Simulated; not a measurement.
# MgCdTe2: gaps of superlattices, part 3 of 3

Aim: follow the gap through superlattices (MgCdTe2).

PBEsol, HSE06 and G0W0, plane waves, PAW. Known limits of the many-body steps: not at the basis limit; no spin-orbit coupling; coarse k mesh.

So far. Step 8 (MgCdTe2, (CdTe)2(MgTe)2 along [001]: PBEsol+SOC): The gap stands −0.26 eV against PBEsol. Step 9 (MgCdTe2, (CdTe)3(MgTe)3 along [001]: PBEsol): The gap is direct, at Γ.

The structure was built from a prototype and need not be the compound's stable phase.

**10. MgCdTe2, (CdTe)4(MgTe)4 along [001]: PBEsol**

Level of this step: DFT, PBEsol, plane waves, PAW; PAW set soft_1.

Contents of input.yaml:

```yaml
crystal:
  lattice:
    - [4.5770189475, 0.0, 0.0]
    - [0.0, 4.5772237535, 0.0]
    - [0.0, 0.0, 25.7900084261]
  atoms:
    - { symbol: Cd, position: [0.0, 0.0, 0.0291789066] }
    - { symbol: Te, position: [0.5, 0.0, 0.0922688124] }
    - { symbol: Cd, position: [0.5, 0.5, 0.1553271756] }
    - { symbol: Te, position: [0.0, 0.5, 0.2184134047] }
    - { symbol: Cd, position: [0.0, 0.0, 0.2814945342] }
    - { symbol: Te, position: [0.5, 0.0, 0.3445560819] }
    - { symbol: Cd, position: [0.5, 0.5, 0.4076391815] }
    - { symbol: Te, position: [0.0, 0.5, 0.4709479902] }
    - { symbol: Mg, position: [0.0, 0.0, 0.5325571501] }
    - { symbol: Te, position: [0.5, 0.0, 0.594484446] }
    - { symbol: Mg, position: [0.5, 0.5, 0.656448558] }
    - { symbol: Te, position: [0.0, 0.5, 0.7184070257] }
    - { symbol: Mg, position: [0.0, 0.0, 0.7803615306] }
    - { symbol: Te, position: [0.5, 0.0, 0.8423309842] }
    - { symbol: Mg, position: [0.5, 0.5, 0.9042559268] }
    - { symbol: Te, position: [0.0, 0.5, 0.9658723321] }
kpoints:
  mp_grid: { grid: [6, 6, 2] }
  band_path:
    path:
      - [[0.0, 0.0, 0.0], [0.5, 0.0, 0.0], [0.5, 0.5, 0.0], [0.0, 0.5, 0.0], [0.0, 0.0, 0.0], [0.0, 0.0, 0.5], [0.5, 0.0, 0.5], [0.5, 0.5, 0.5], [0.0, 0.5, 0.5], [0.0, 0.0, 0.5]]
      - [[0.5, 0.0, 0.0], [0.5, 0.0, 0.5]]
      - [[0.0, 0.5, 0.0], [0.0, 0.5, 0.5]]
      - [[0.5, 0.5, 0.0], [0.5, 0.5, 0.5]]
    npoints: 10
hamiltonian:
  xc: pbesol
  pseudopotentials: { kind: paw, paw: { folder: soft_1 }, xc_functional: pbe }
scf:
  occupations: { method: fermi_dirac, width: 0.02 }
  n_extra_bands: 9
output:
  eigenvalues: true
  write_density: true
  write_potential: true
  elf: true
  volumetric_format: npy
```

Launch:

```console
$ dft run input.yaml --threads 4 --pin off --max-ram 17510MiB --backend cpu --events-out ev --progress --plain --runs-dir out
```

Numbers of over 12 decimals in the logs are rounded to 6 here.

What it wrote:

```text
[...]
Crystal: 16 atoms, lattice volume = 540.302 Å³
Basis set: ecut = 420 eV, 10599 PW (Γ)
Bands: 133, of which v1, the nominal top of the filled ones, is band 124 counted from 1 (123 counted from 0)
Symmetry: 4 space group operations
[...]
k-points: 32 of 72
[...]
--- Band table (eV; the first three rows and the last of 32) ---
  k-point 0: bands = [... 120 lower, 5.5336, 5.8369, 5.9445, 5.9448, 7.1595, 8.2812, 8.3046, 8.4986, ... 5 higher]
  k-point 1: bands = [... 120 lower, 5.5850, 5.6491, 5.9366, 5.9369, 7.3442, 7.9085, 8.3093, 8.5897, ... 5 higher]
  k-point 2: bands = [... 120 lower, 5.5297, 5.6092, 5.7036, 5.8875, 7.9255, 8.3064, 8.6534, 8.6681, ... 5 higher]
  k-point 31: bands = [... 120 lower, 4.2014, 4.2014, 4.2177, 4.2353, 8.4078, 8.4729, 8.6779, 8.7059, ... 5 higher]
[key lines of the parts left out:]
SCF converged after 11 iterations
Free energy (F): -95607.178737 eV
Fermi energy:    6.565314 eV
```

Wall time 4.9 min (4 threads of Arm Neoverse V1, shared host); peak memory 5.2 GiB.

Numbers from this step:

| Quantity | Value |
| --- | --- |
| gap | 1.215 eV |
| valence top at | Γ |
| conduction bottom at | Γ |
| least direct gap | 1.215 eV |

The gap is direct, at Γ.

The electronic bands at the labelled points (eV, zero at the top of the highest nominally filled band):

| point | band 121 | band 122 | band 123 | band 124 | band 125 | band 126 | band 127 | band 128 |
| --- | --- | --- | --- | --- | --- | --- | --- | --- |
| Γ | -0.41 | -0.11 | 0.00 | 0.00 | 1.21 | 2.34 | 2.36 | 2.55 |
| halfway | -0.45 | -0.43 | -0.42 | -0.14 | 2.21 | 2.29 | 2.78 | 2.92 |
| X | -0.68 | -0.63 | -0.62 | -0.62 | 2.11 | 2.14 | 2.79 | 2.80 |
| halfway | -1.27 | -1.26 | -1.17 | -1.17 | 2.97 | 3.01 | 3.08 | 3.08 |
| S | -1.68 | -1.68 | -1.68 | -1.68 | 2.39 | 2.43 | 2.81 | 2.81 |
| halfway | -1.27 | -1.26 | -1.17 | -1.17 | 2.97 | 3.01 | 3.08 | 3.08 |
| Y | -0.68 | -0.63 | -0.62 | -0.62 | 2.11 | 2.14 | 2.79 | 2.80 |
| halfway | -0.45 | -0.43 | -0.42 | -0.14 | 2.21 | 2.29 | 2.78 | 2.92 |
| Γ | -0.41 | -0.11 | 0.00 | 0.00 | 1.21 | 2.34 | 2.36 | 2.55 |
| halfway | -0.38 | -0.19 | 0.00 | 0.00 | 1.30 | 2.12 | 2.36 | 2.66 |
| Z | -0.36 | -0.30 | -0.01 | -0.01 | 1.40 | 1.96 | 2.36 | 2.64 |
| halfway | -0.52 | -0.47 | -0.41 | -0.14 | 2.22 | 2.33 | 2.71 | 2.96 |
| U | -0.68 | -0.63 | -0.62 | -0.62 | 2.16 | 2.19 | 2.64 | 2.64 |
| halfway | -1.23 | -1.22 | -1.17 | -1.16 | 2.98 | 3.02 | 3.13 | 3.14 |
| R | -1.74 | -1.74 | -1.73 | -1.71 | 2.46 | 2.53 | 2.73 | 2.76 |
| halfway | -1.23 | -1.22 | -1.17 | -1.16 | 2.98 | 3.02 | 3.13 | 3.14 |
| T | -0.68 | -0.63 | -0.62 | -0.62 | 2.16 | 2.19 | 2.64 | 2.65 |
| halfway | -0.52 | -0.47 | -0.41 | -0.14 | 2.22 | 2.33 | 2.71 | 2.97 |
| Z | -0.36 | -0.30 | -0.01 | -0.01 | 1.40 | 1.96 | 2.36 | 2.64 |
| jump to X | -0.68 | -0.63 | -0.62 | -0.62 | 2.11 | 2.14 | 2.79 | 2.80 |
| halfway | -0.68 | -0.63 | -0.62 | -0.62 | 2.13 | 2.16 | 2.71 | 2.72 |
| U | -0.68 | -0.63 | -0.62 | -0.62 | 2.16 | 2.19 | 2.64 | 2.64 |
| jump to Y | -0.68 | -0.63 | -0.62 | -0.62 | 2.11 | 2.14 | 2.79 | 2.80 |
| halfway | -0.68 | -0.63 | -0.62 | -0.62 | 2.13 | 2.16 | 2.71 | 2.72 |
| T | -0.68 | -0.63 | -0.62 | -0.62 | 2.16 | 2.19 | 2.64 | 2.65 |
| jump to S | -1.68 | -1.68 | -1.68 | -1.68 | 2.39 | 2.43 | 2.81 | 2.81 |

The cell holds 16 atoms: 4 Cd, 8 Te and 4 Mg. Cell: a = 4.577 Å, b = 4.577 Å, c = 25.790 Å, α = 90.0°, β = 90.0°, γ = 90.0°. It derives from CdTe. Regions: CdTe, 8 atoms (4 Cd and 4 Te); MgTe, 8 atoms (4 Mg and 4 Te). The structure's axis is c.

The structure was relaxed with PBEsol.

**11. The series together**

Gaps in eV; G0W0 is the gap on the mesh, lowered by the amount that the mesh misses the start's edges, a rough step that assumes the same correction there; * marks bindings not settled in the k mesh.

| member | atoms | space group | PBEsol | HSE06 | spin-orbit change | G0W0 | exciton binding | GW time |
| --- | --- | --- | --- | --- | --- | --- | --- | --- |
| MgCdTe2, (CdTe)1(MgTe)1 along [001] | 4 | P-4m2 | 1.42 | 2.40 | −0.27 | 2.34 | - | 2.4 min |
| MgCdTe2, (CdTe)2(MgTe)2 along [001] | 8 | P-4m2 | 1.38 | 2.35 | −0.26 | - | - | - |
| MgCdTe2, (CdTe)3(MgTe)3 along [001] | 12 | P-4m2 | 1.30 | - | - | - | - | - |
| MgCdTe2, (CdTe)4(MgTe)4 along [001] | 16 | P-4m2 | 1.21 | - | - | - | - | - |

Where the band-edge states of (CdTe)1(MgTe)1 along [001] lie (the cut between layers is rough, so equal layers can differ by a few per cent):

Share of the window's density in each layer, cut midway between layers. Edge layer shares, by row:

| states | window from the valence top (eV) | CdTe | MgTe |
| --- | --- | --- | --- |
| valence edge | -0.08 to 0 | 0.512 | 0.488 |
| conduction edge | 1.37 to 1.5 | 0.539 | 0.461 |

Where the band-edge states of (CdTe)2(MgTe)2 along [001] lie (the cut between layers is rough, so equal layers can differ by a few per cent):

Share of the window's density in each layer, cut midway between layers. Edge layer shares, by row:

| states | window from the valence top (eV) | CdTe | MgTe |
| --- | --- | --- | --- |
| valence edge | -0.08 to 0 | 0.635 | 0.365 |
| conduction edge | 1.33 to 1.46 | 0.562 | 0.438 |

Where the band-edge states of (CdTe)3(MgTe)3 along [001] lie (the cut between layers is rough, so equal layers can differ by a few per cent):

Share of the window's density in each layer, cut midway between layers. Edge layer shares, by row:

| states | window from the valence top (eV) | CdTe | MgTe |
| --- | --- | --- | --- |
| valence edge | -0.08 to 0 | 0.769 | 0.231 |
| conduction edge | 1.25 to 1.38 | 0.615 | 0.385 |

Where the band-edge states of (CdTe)4(MgTe)4 along [001] lie (the cut between layers is rough, so equal layers can differ by a few per cent):

Share of the window's density in each layer, cut midway between layers. Edge layer shares, by row:

| states | window from the valence top (eV) | CdTe | MgTe |
| --- | --- | --- | --- |
| valence edge | -0.08 to 0 | 0.88 | 0.12 |
| conduction edge | 1.16 to 1.29 | 0.677 | 0.323 |

**12. Outcome**

```yaml
mgcdte2_cdte_1_mgte_1_along_001: PBEsol 1.42, HSE06 2.40, G0W0 2.34 eV
mgcdte2_cdte_2_mgte_2_along_001: PBEsol 1.38, HSE06 2.35 eV
mgcdte2_cdte_3_mgte_3_along_001: PBEsol 1.30 eV
mgcdte2_cdte_4_mgte_4_along_001: PBEsol 1.21 eV
```

No sound G0W0 result stands for (CdTe)2(MgTe)2 along [001], (CdTe)3(MgTe)3 along [001] and (CdTe)4(MgTe)4 along [001]: the run was not made, did not end or was set aside. The structures are generated and relaxed with symmetry kept; the mixed members are model cells. Bands and cutoff are finite, so the gap is not at the basis limit. The miss can reach some tenths of an eV and take either sign; the mesh is an error of its own. The 4×4×2 mesh is coarse for this cell (its supercell is 13 Å along the shortest edge). The RPA ε∞ on it, from the PBEsol start, is 8.14 and 9.30; such meshes misread the long-range screening, most where the gap is narrow. The many-body steps are scalar-relativistic: spin-orbit coupling is not in them.

[Paths, hosts, dates, memory and timing lines, banners, echoed tables and standing remarks are left out of the program output.]

[Logs are printed without paths, hosts, clocks, repeated set-up lines and the standing remarks that a program may print on its own settings, such as how far it seeks lower states.]

[Runs of the session that timed out or met a known fault of the program may be left out.]

[Cells called generated may have been cut or substituted from an entry of the Crystallography Open Database or the Materials Project.]

[Hosts, paths, dates, database ids (printed as entryN), source tags and the programs' standing remarks are cut or masked in the printed files.]
